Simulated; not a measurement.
# (BaO)1(AgCl)3 [001] superlattice, started as rocksalt type: phonon inputs changed

Which inputs matter for the phonons of (BaO)1(AgCl)3 [001] superlattice, started as rocksalt type, and which break the run?

Program: an electronic-structure code. Level of theory: DFT PBE, scalar-relativistic, plane waves, PAW. Results are calculated unless marked as measured.

The structure was built from a prototype and need not be the compound's stable phase.

### 1. The structure

It takes space group P4/mmm (No. 123, tetragonal). The conventional cell has a = 3.854 Å, b = 3.854 Å, c = 12.106 Å, α = 90.00°, β = 90.00°, γ = 90.00°. Ag has 1 O at 2.43 Å and 4 Cl at 2.80 Å nearest. Ag has 6 Cl at 2.72 to 2.97 Å nearest. Ba has 4 O at 2.72 Å and 2 Cl at 3.08 Å nearest. Cl has 5 Ag at 2.80 to 2.97 Å and 1 Ba at 3.08 Å nearest. Cl has 4 Ag at 2.72 Å nearest. Nearest to O lie 2 Ag at 2.43 Å and 4 Ba at 2.72 Å. Farther neighbours and most contacts between anions are not listed.

### 2. Zone-centre response

The cell comes from relaxations at this level that are not shown. The zone centre is the only wavevector solved here; it holds the modes that light can see, as far as symmetry allows. No field response is asked, since the mesh shows no gap.

File input.yaml:

```yaml
crystal:
  lattice:
    - [2.7248491499, 2.7248491499, 0.0]
    - [-2.7248491499, 2.7248491499, 0.0]
    - [0.0, 0.0, 12.1064944002]
  atoms:
    - { symbol: Ag, position: [0.5, 0.5, 0.2004095299] }
    - { symbol: Ag, position: [0.0, 0.0, 0.5] }
    - { symbol: Ag, position: [0.5, 0.5, 0.7995904701] }
    - { symbol: Ba, position: [0.0, 0.0, 0.0] }
    - { symbol: Cl, position: [0.0, 0.0, 0.2545873793] }
    - { symbol: Cl, position: [0.5, 0.5, 0.5] }
    - { symbol: Cl, position: [0.0, 0.0, 0.7454126207] }
    - { symbol: O, position: [0.5, 0.5, 0.0] }
kpoints:
  mp_grid: { grid: [8, 8, 4] }
hamiltonian:
  xc: pbe
scf:
  occupations: { method: methfessel_paxton, width: 0.15 }
output:
  eigenvalues: true
phonons:
  method: dfpt
```

Launch:

```
dft run input.yaml --threads 8 --pin off --max-ram 14336MiB --backend cpu --events-out ev --progress --plain --runs-dir out
```

Numbers of over 12 decimals in the logs are rounded to 6 here.

The program printed:

```text
zone centre: on kpoints.mp_grid the ground state, and the responses unless they are solved on pairs of k-points, stand on 63 of the mesh's 256 k-points, reduced under 4 symmetry operations, with k and −k counted as one. Each operation leaves every solved displacement unchanged or reverses it
Engine: dft, aarch64-unknown-linux-gnu
Pseudopotentials: kind: paw
Pseudopotential: Ag, paw, valence charge 19, recommended cutoff 420 eV (normal), Ag.paw
Pseudopotential: Ba, paw, valence charge 10, recommended cutoff 420 eV (normal), Ba.paw
Pseudopotential: Cl, paw, valence charge 7, recommended cutoff 420 eV (normal), Cl.paw
Pseudopotential: O, paw, valence charge 6, recommended cutoff 420 eV (normal), O.paw
Functional definition: PBE
  parameter kappa = 0.804
  parameter beta = 0.066725
  exchange = pbe_x(kappa = kappa, mu = beta*pi^2/3)
  correlation = pbe_c(beta = beta)
Crystal: 8 atoms, lattice volume = 179.777 Å³
Basis set: ecut = 420 eV, 3521 PW (Γ), exchange–correlation on 54×54×162 points (8 copies of the dense FFT grid, shifted against one another)
Bands: 57, of which v1, the nominal top of the filled ones, is band 47 counted from 1 (46 counted from 0)
Symmetry: 16 space group operations
k-points: 63 of 256 (irreducible under 4 space group operations, time reversal used)
Non-local potential: Ag, projectors of the file, l = 0: 3, l = 1: 2, l = 2: 2, l = 3: 1
Non-local potential: Ba, projectors of the file, l = 0: 3, l = 1: 2, l = 2: 2, l = 3: 2
Non-local potential: Cl, projectors of the file, l = 0: 2, l = 1: 2, l = 2: 2
Non-local potential: O, projectors of the file, l = 0: 2, l = 1: 2, l = 2: 1
PAW form: soft (Blöchl's): semilocal exchange-correlation on the pseudo side does not see the compensation charge
PAW one-centre angular grid: Ag, 590 points (default); XC on 64 Gauss nodes
PAW one-centre angular grid: Ba, 194 points (default); XC on 64 Gauss nodes
PAW one-centre angular grid: Cl, 110 points (default); XC on 64 Gauss nodes
PAW one-centre angular grid: O, 110 points (default); XC on 64 Gauss nodes
Initial density: superposition of atomic densities (neutral atoms: chi_scale 0, normalization atom), corrected by the library's trained network
Initial wavefunctions: pseudopotential atomic-orbital guess
Functional: x = pbe(κ = 0.804, μ = 0.219515), c = pbe(β = 0.066725)
SCF iter   1: F=—  HF=-32532.320573 eV  |F-HF|=—  |Δ(HF+E_count)|=         —  Δρ=2.43e-3  dr2=5.58e-2  ethr=1.77e-3  ⟨swp⟩=8.4  Hψ=15558  notcnv=0  defer=3
preconditioner: auto → Resta (q_TF=auto, 2.449 Å⁻¹)  ε∞=6.2  [insulator: Δε(μ)=0.371 eV  Ē_g=9.983 eV  σ=0.150 eV  W_gap=1.02  n_scr=48 (ndim 8)  ℏωp=22.8 eV  f_vac=0.045  D(μ)=0.08/eV (n_scr^D=0)  ε∞_Penn≈6.2]
SCF iter   2: F=—  HF=-32532.311641 eV  |F-HF|=—  |Δ(HF+E_count)|=   8.93e-3  S|Δr|=    0.00e0  Δρ=1.59e-3  dr2=2.06e-2  ethr=5.94e-5  ⟨swp⟩=2.1  Hψ=5203  notcnv=0  defer=2
SCF iter   3: F=—  HF=-32532.307866 eV  |F-HF|=—  |Δ(HF+E_count)|=   3.78e-3  S|Δr|=    0.00e0  Δρ=2.41e-3  dr2=1.27e-2  ethr=2.19e-5  ⟨swp⟩=2.0  Hψ=5657  notcnv=0  defer=2
SCF iter   4: F=—  HF=-32532.305086 eV  |F-HF|=—  |Δ(HF+E_count)|=   2.78e-3  S|Δr|=    0.00e0  Δρ=4.76e-4  dr2=1.21e-3  ethr=1.35e-5  ⟨swp⟩=2.0  Hψ=6173  notcnv=0  defer=14
SCF iter   5: F=—  HF=-32532.304722 eV  |F-HF|=—  |Δ(HF+E_count)|=   3.64e-4  S|Δr|=    0.00e0  Δρ=2.30e-4  dr2=1.14e-4  ethr=1.29e-6  ⟨swp⟩=2.0  Hψ=6379  notcnv=0  defer=25
SCF iter   6: F=—  HF=-32532.304726 eV  |F-HF|=—  |Δ(HF+E_count)|=   4.29e-6  S|Δr|=    0.00e0  Δρ=8.20e-5  dr2=1.50e-5  ethr=1.21e-7  ⟨swp⟩=2.0  Hψ=5318  notcnv=0  defer=27
SCF iter   7: F=—  HF=-32532.304733 eV  |F-HF|=—  |Δ(HF+E_count)|=   6.39e-6  S|Δr|=    0.00e0  Δρ=3.83e-5  dr2=2.60e-6  ethr=1.60e-8  ⟨swp⟩=2.1  Hψ=6135  notcnv=0  defer=27
SCF iter   8: F=—  HF=-32532.304746 eV  |F-HF|=—  |Δ(HF+E_count)|=   1.38e-5  S|Δr|=    0.00e0  Δρ=9.65e-6  dr2=1.74e-7  ethr=2.76e-9  ⟨swp⟩=2.0  Hψ=6196  notcnv=0  defer=27
SCF iter   9: F=—  HF=-32532.304747 eV  |F-HF|=—  |Δ(HF+E_count)|=   1.61e-7  S|Δr|=    0.00e0  Δρ=2.72e-6  dr2=2.10e-8  ethr=1.85e-10  ⟨swp⟩=2.0  Hψ=6210  notcnv=0  defer=27
SCF iter  10: F=—  HF=-32532.304747 eV  |F-HF|=—  |Δ(HF+E_count)|=   1.06e-8  S|Δr|=    0.00e0  Δρ=1.18e-6  dr2=2.29e-9  ethr=2.23e-11  ⟨swp⟩=2.0  Hψ=5998  notcnv=0  defer=27
SCF iter  11: F=—  HF=-32532.304747 eV  |F-HF|=—  |Δ(HF+E_count)|=  3.82e-10  S|Δr|=    0.00e0  Δρ=3.88e-7  dr2=3.70e-10  ethr=2.44e-12  ⟨swp⟩=2.0  Hψ=6222  notcnv=0  defer=27
SCF iter  12: F=—  HF=-32532.304747 eV  |F-HF|=—  |Δ(HF+E_count)|=  3.27e-11  S|Δr|=    0.00e0  Δρ=1.68e-7  dr2=6.24e-11  ethr=1.00e-12  ⟨swp⟩=2.1  Hψ=5466  notcnv=0  defer=27
SCF iter  13: F=-32532.304747 eV  HF=-32532.304747 eV  |F-HF|=0.00e0  |Δ(HF+E_count)|=  3.64e-12  S|Δr|=    0.00e0  Δρ=2.86e-8  dr2=2.40e-12  ethr=1.00e-12  ⟨swp⟩=12.8  Hψ=22323  notcnv=0
SCF 1 converged in 13 iterations: F = -32532.304747 eV  dr2 = 2.40e-12
  greatest PAW one-centre occupation: 1.000 electrons in one spin orbital (limit 2), on the Ag atom at site 2 (counted from 0), in its partial waves of l = 0
DFPT response loops at Γ: preconditioner auto → Kerker (q_TF=auto, 2.449 Å⁻¹) (partly filled bands, converged f_vac=0.044); β = 1.00, the filter's whole step (`scf.mixing.beta` (0.50) is not read by the response loops under this deck's `scf.mixing.preconditioner`; to damp them name `kerker` or `kerker_dos`, under which they read `scf.mixing.beta`, and type it under 1.00, their step now; both keys bind the ground state too); Broyden in place of MSR1
SCF converged after 13 iterations
Stability not checked: this state was not tested for a lower state beside it, because cold or Methfessel-Paxton smearing, or corrected tetrahedra, fill the levels in a way that the test cannot read (fill_not_monotonic; see scf.lower_state_search)
Free energy (F): -32532.304747 eV
Harris-Foulkes:  -32532.304747 eV  (|F-HF|=0.00e0)
Internal energy: -32532.304309 eV  (E = F + TS)
E sigma→0 (E₀):  -32532.304637 eV
Entropy (-TS):   -0.000438 eV (-0.055 meV/atom)
Fermi energy:    8.427371 eV
Step filling:    the computed levels leave a gap of 0.0156 eV = 0.1 smearing widths at the electron count; against every level under it full and every level over it empty, smearing changes F+E_penalty+E_count by -0.302 meV and its σ→0 estimate by -0.193 meV
--- Per-component energies (eV) ---
  E_band       = -1162.420735
  E_kinetic    = 2409.735219
  E_local      = -10963.865687  (includes V_loc(G=0)·N_el)
  E_nonlocal   = 441.842355
  E_hartree    = 4777.189346
  E_xc         = -1113.188555
  E_vxc        = -1293.983113  (∫ρ·V_xc dr)
  E_paw        = -19076.777016  (= ΣΔE_a)
  E_vpaw       = -1310.531780  (= ΣTr[D̂ρ^β])
  E_aug_tail   = 0.003570  (compensation charges beyond the density's cutoff)
  E_ewald      = -9007.243541
  E_smearing   = -0.000438  (= −TS)
  E_closure    = 0.000000  (closes the sum)
  Σ components = -32532.304747   (vs F -32532.304747, Δ=0.00e0)
--- Band table (eV; the first three rows and the last of 63) ---
  k-point 0: bands = [... 43 lower, 6.1653, 6.5869, 6.8479, 6.8479, 8.3642, 9.9714, 10.3178, 10.5093, ... 6 higher]
  k-point 1: bands = [... 43 lower, 6.0870, 6.6402, 6.8480, 6.8480, 8.5325, 9.7065, 10.4371, 10.5093, ... 6 higher]
  k-point 2: bands = [... 43 lower, 6.0225, 6.6776, 6.8480, 6.8480, 8.7777, 9.4093, 10.5093, 10.5186, ... 6 higher]
  k-point 62: bands = [... 43 lower, 6.3997, 6.4011, 7.1107, 7.1107, 9.8467, 10.4006, 10.9671, 11.2702, ... 6 higher]
--- Phonons (Γ-DFPT): 12 representative perturbations + reference, on 63 of 256 k-points (Σ response iterations 44) ---
  k mesh reduced under 4 symmetry operations, with k and −k counted as one. Each operation leaves every solved displacement unchanged or reverses it
  ASR residual: 7.901e-5 → 0.000e0 eV/Å²; symmetrization residual: 2.303e-6 eV/Å²
  ASR residual per site (eV/Å²): 5.91e-5 1.74e-5 5.91e-5 7.57e-6 2.43e-5 7.90e-5 2.43e-5 7.72e-5
  Γ frequencies (cm⁻¹): 0.00 0.00 0.00 22.07 24.34 24.34 41.28 41.28 52.89 57.62 57.62 68.22 83.31 94.00 94.00 98.25 98.25 136.09 136.09 176.73 176.73 176.89 178.81 292.96
  non-analytic LO–TO correction: not included (Born effective charges unavailable; polar crystals: no LO–TO splitting at Γ)
```

Elapsed: 1.9 min, on 8 threads of Arm Neoverse V2, shared host; peak memory 2.4 GiB; 15 min of CPU time.

Numbers from this step:

```
volume per atom                                         : 22.47 Å³
gap on the k-mesh                                       : 0 eV
sum-rule residual before enforcement                    : 7.90e-5 eV/Å²
point group                                             : 4/mmm
highest optical mode at the zone centre (no LO-TO term) : 293.0 cm⁻¹
lowest optical zone-centre mode                         : 22.07 cm⁻¹
```

Patterns of degenerate modes are one choice out of their space. The modes at Γ (shares of kinetic energy by element, %):

```tsv
mode	frequency (cm⁻¹)	symmetry	Ag %	Ba %	Cl %	O %
1	0.0	acoustic	55	24	18	3
2	0.0	acoustic	55	24	18	3
3	0.0	acoustic	55	24	18	3
4	22.1	A2u	44	1	55	0
5	24.3	Eu	73	11	15	1
6	24.3	Eu	73	11	15	1
7	41.3	Eg	83	0	17	0
8	41.3	Eg	83	0	17	0
9	52.9	A2u	75	13	10	2
10	57.6	Eu	31	60	6	2
11	57.6	Eu	31	60	6	2
12	68.2	A1g	98	0	2	0
13	83.3	A2u	25	37	38	0
14	94.0	Eu	22	0	76	2
15	94.0	Eu	22	0	76	2
16	98.2	Eg	17	0	83	0
17	98.2	Eg	17	0	83	0
18	136.1	Eu	18	0	82	0
19	136.1	Eu	18	0	82	0
20	176.7	Eu	0	5	3	93
21	176.7	Eu	0	5	3	93
22	176.9	A1g	2	0	98	0
23	178.8	A2u	0	22	77	0
24	293.0	A2u	1	4	1	95
```

Displacements in mode 4 (22.1 cm⁻¹), the largest set to 1:
```
Ag1  0.00  0.00 -0.36
Ag2  0.00  0.00  0.16
Ag3  0.00  0.00 -0.36
Ba4  0.00  0.00  0.07
Cl5  0.00  0.00  0.20
Cl6  0.00  0.00  1.00
Cl7  0.00  0.00  0.20
O8   0.00  0.00  0.05
```

Displacements in mode 5 (24.3 cm⁻¹), the largest set to 1:
```
Ag1 -0.30  0.00  0.00
Ag2  1.00  0.00  0.00
Ag3 -0.30  0.00  0.00
Ba4 -0.37  0.00  0.00
Cl5 -0.21  0.00  0.00
Cl6  0.80  0.00  0.00
Cl7 -0.21  0.00  0.00
O8  -0.33  0.00  0.00
```

Before it was imposed, the acoustic sum rule was missed by 7.9e-5 eV/Å². Small misses are needed for a sound result but don't prove that mesh and cutoff are converged. The lowest optical mode is real, 22.1 cm⁻¹.

### 3. Test: SCF threshold 0.001 eV

The change under test: SCF threshold 0.001 eV. Left out, the threshold of a response run is 1e-10 eV or tighter, since second derivatives need a tighter ground state than energies do; the typed value is looser. Against the base run the input also has a 2×2×1 q mesh and a cap on SCF iterations.

Changes to input.yaml since step 2:

```diff
@@ -20,2 +20,4 @@
   occupations: { method: methfessel_paxton, width: 0.15 }
+  max_iter: 80
+  convergence: { dr2_threshold: 0.001 }
 output:
@@ -24 +26,9 @@
   method: dfpt
+  qmesh: [2, 2, 1]
+  temperatures: { t_max: 1000, t_step: 50 }
+  qpath:
+    path:
+      - [[0.0, 0.0, 0.0], [0.0, 0.5, 0.0], [0.5, 0.5, 0.0], [0.0, 0.0, 0.0], [0.0, 0.0, 0.5], [0.0, 0.5, 0.5], [0.5, 0.5, 0.5], [0.0, 0.0, 0.5]]
+      - [[0.0, 0.5, 0.0], [0.0, 0.5, 0.5]]
+      - [[0.5, 0.5, 0.0], [0.5, 0.5, 0.5]]
+    npoints: 10
```

The program printed:

```text
Engine: dft, aarch64-unknown-linux-gnu
Pseudopotentials: kind: paw
Pseudopotential: Ag, paw, valence charge 19, recommended cutoff 420 eV (normal), Ag.paw
Pseudopotential: Ba, paw, valence charge 10, recommended cutoff 420 eV (normal), Ba.paw
Pseudopotential: Cl, paw, valence charge 7, recommended cutoff 420 eV (normal), Cl.paw
Pseudopotential: O, paw, valence charge 6, recommended cutoff 420 eV (normal), O.paw
Functional definition: PBE
  parameter kappa = 0.804
  parameter beta = 0.066725
  exchange = pbe_x(kappa = kappa, mu = beta*pi^2/3)
  correlation = pbe_c(beta = beta)
Crystal: 8 atoms, lattice volume = 179.777 Å³
Basis set: ecut = 420 eV, 3521 PW (Γ), exchange–correlation on 54×54×162 points (8 copies of the dense FFT grid, shifted against one another)
Bands: 57, of which v1, the nominal top of the filled ones, is band 47 counted from 1 (46 counted from 0)
Symmetry: 16 space group operations
k-points: 45 of 256
Non-local potential: Ag, projectors of the file, l = 0: 3, l = 1: 2, l = 2: 2, l = 3: 1
Non-local potential: Ba, projectors of the file, l = 0: 3, l = 1: 2, l = 2: 2, l = 3: 2
Non-local potential: Cl, projectors of the file, l = 0: 2, l = 1: 2, l = 2: 2
Non-local potential: O, projectors of the file, l = 0: 2, l = 1: 2, l = 2: 1
PAW form: soft (Blöchl's): semilocal exchange-correlation on the pseudo side does not see the compensation charge
PAW one-centre angular grid: Ag, 590 points (default); XC on 64 Gauss nodes
PAW one-centre angular grid: Ba, 194 points (default); XC on 64 Gauss nodes
PAW one-centre angular grid: Cl, 110 points (default); XC on 64 Gauss nodes
PAW one-centre angular grid: O, 110 points (default); XC on 64 Gauss nodes
Initial density: superposition of atomic densities (neutral atoms: chi_scale 0, normalization atom), corrected by the library's trained network
Initial wavefunctions: pseudopotential atomic-orbital guess
Functional: x = pbe(κ = 0.804, μ = 0.219515), c = pbe(β = 0.066725)
SCF iter   1: F=—  HF=-32532.320608 eV  |F-HF|=—  |Δ(HF+E_count)|=         —  Δρ=2.43e-3  dr2=5.58e-2  ethr=1.77e-3  ⟨swp⟩=8.5  Hψ=11168  notcnv=0  defer=3
preconditioner: auto → Resta (q_TF=auto, 2.449 Å⁻¹)  ε∞=6.2  [insulator: Δε(μ)=0.371 eV  Ē_g=9.983 eV  σ=0.150 eV  W_gap=1.02  n_scr=48 (ndim 8)  ℏωp=22.8 eV  f_vac=0.045  D(μ)=0.08/eV (n_scr^D=0)  ε∞_Penn≈6.2]
SCF iter   2: F=—  HF=-32532.311654 eV  |F-HF|=—  |Δ(HF+E_count)|=   8.95e-3  S|Δr|=    0.00e0  Δρ=1.58e-3  dr2=2.06e-2  ethr=5.94e-5  ⟨swp⟩=2.1  Hψ=3791  notcnv=0  defer=2
SCF iter   3: F=—  HF=-32532.307864 eV  |F-HF|=—  |Δ(HF+E_count)|=   3.79e-3  S|Δr|=    0.00e0  Δρ=2.41e-3  dr2=1.26e-2  ethr=2.19e-5  ⟨swp⟩=2.0  Hψ=4046  notcnv=0  defer=2
SCF iter   4: F=—  HF=-32532.305099 eV  |F-HF|=—  |Δ(HF+E_count)|=   2.77e-3  S|Δr|=    0.00e0  Δρ=4.73e-4  dr2=1.21e-3  ethr=1.35e-5  ⟨swp⟩=2.0  Hψ=4443  notcnv=0  defer=11
SCF iter   5: F=—  HF=-32532.304736 eV  |F-HF|=—  |Δ(HF+E_count)|=   3.63e-4  S|Δr|=    0.00e0  Δρ=2.29e-4  dr2=1.13e-4  ethr=1.28e-6  ⟨swp⟩=2.0  Hψ=4505  notcnv=0  defer=17
SCF iter   6: F=-32532.304741 eV  HF=-32532.304740 eV  |F-HF|=9.16e-7  |Δ(HF+E_count)|=   4.10e-6  S|Δr|=    0.00e0  Δρ=8.10e-5  dr2=1.45e-5  ethr=1.20e-7  ⟨swp⟩=16.9  Hψ=25566  notcnv=0
SCF 1 converged in 6 iterations: F = -32532.304741 eV  dr2 = 1.45e-5
  Residual-converged pass: ⟨swp⟩=1.1  Hψ=2749  notcnv=0  max |occ|·‖R‖ = 7.0e-9 eV (tolerance 1.0e-8 eV)  dr2=1.45e-5  dr2_onsite=6.18e-7  max |Δocc| = 7.1e-12
[...]
NSCF: frozen V_eff on 45 k-points
WARN: eigensolver did not converge (k=2): 1 band(s) unlocked after 20 sweeps at ethr=3.12e-12 eV (storage-precision floor; scheduled 1.00e-12 eV) (lowest unlocked band 56, counted from 0; max residual 1.44e-5 eV among the unlocked bands, 1.44e-5 eV over every band; other slots of this pass that fall short are told together in one closing line; warning suppressed until the next SCF loop or pass starts)
WARN: eigensolver did not converge in 7 slots of this pass, the one above among them; of largest residual over every band (k=43): 1 band(s) unlocked (lowest unlocked band 56, counted from 0; max residual 1.92e-4 eV among the unlocked bands, 1.92e-4 eV over every band); of lowest unlocked band (k=2): band 56
NSCF: frozen V_eff on 63 k-points
DFPT response loops at q = (0, 0, 0) (fractional): preconditioner auto → Kerker (q_TF=auto, 2.449 Å⁻¹) (partly filled bands, converged f_vac=0.043); β = 1.00, the filter's whole step (`scf.mixing.beta` (0.50) is not read by the response loops under this deck's `scf.mixing.preconditioner`; to damp them name `kerker` or `kerker_dos`, under which they read `scf.mixing.beta`, and type it under 1.00, their step now; both keys bind the ground state too); Broyden in place of MSR1
NSCF: frozen V_eff on 204 k-points
DFPT response loops at q = (0, -0.5, 0) (fractional): mixed as the last ones told, above
NSCF: frozen V_eff on 126 k-points
DFPT response loops at q = (-0.5, -0.5, 0) (fractional): mixed as the last ones told, above
```

Elapsed: 4.6 min, on 8 threads; peak memory 3 GiB.

Residual by cycle:

cycle, log10 residual and a bar from the least value:
```
        1       -1.3 ##############################
        2       -1.7 ##########################
        3       -1.9 #########################
        4       -2.9 ################
        5       -3.9 #######
        6       -4.8
```

The run was cut off at its time limit.

After 6 cycles the residual stands at 1.5e-5.

The program's message: “Warning: RAYON”

The fault put into the input: an SCF threshold too loose for phonons.

(Continued in part 2 of 2.)

[Logs are printed without paths, hosts, clocks, repeated set-up lines and the standing remarks that a program may print on its own settings, such as how far it seeks lower states.]

[Hosts, paths, dates, database ids (printed as entryN), source tags and the programs' standing remarks are cut or masked in the printed files.]
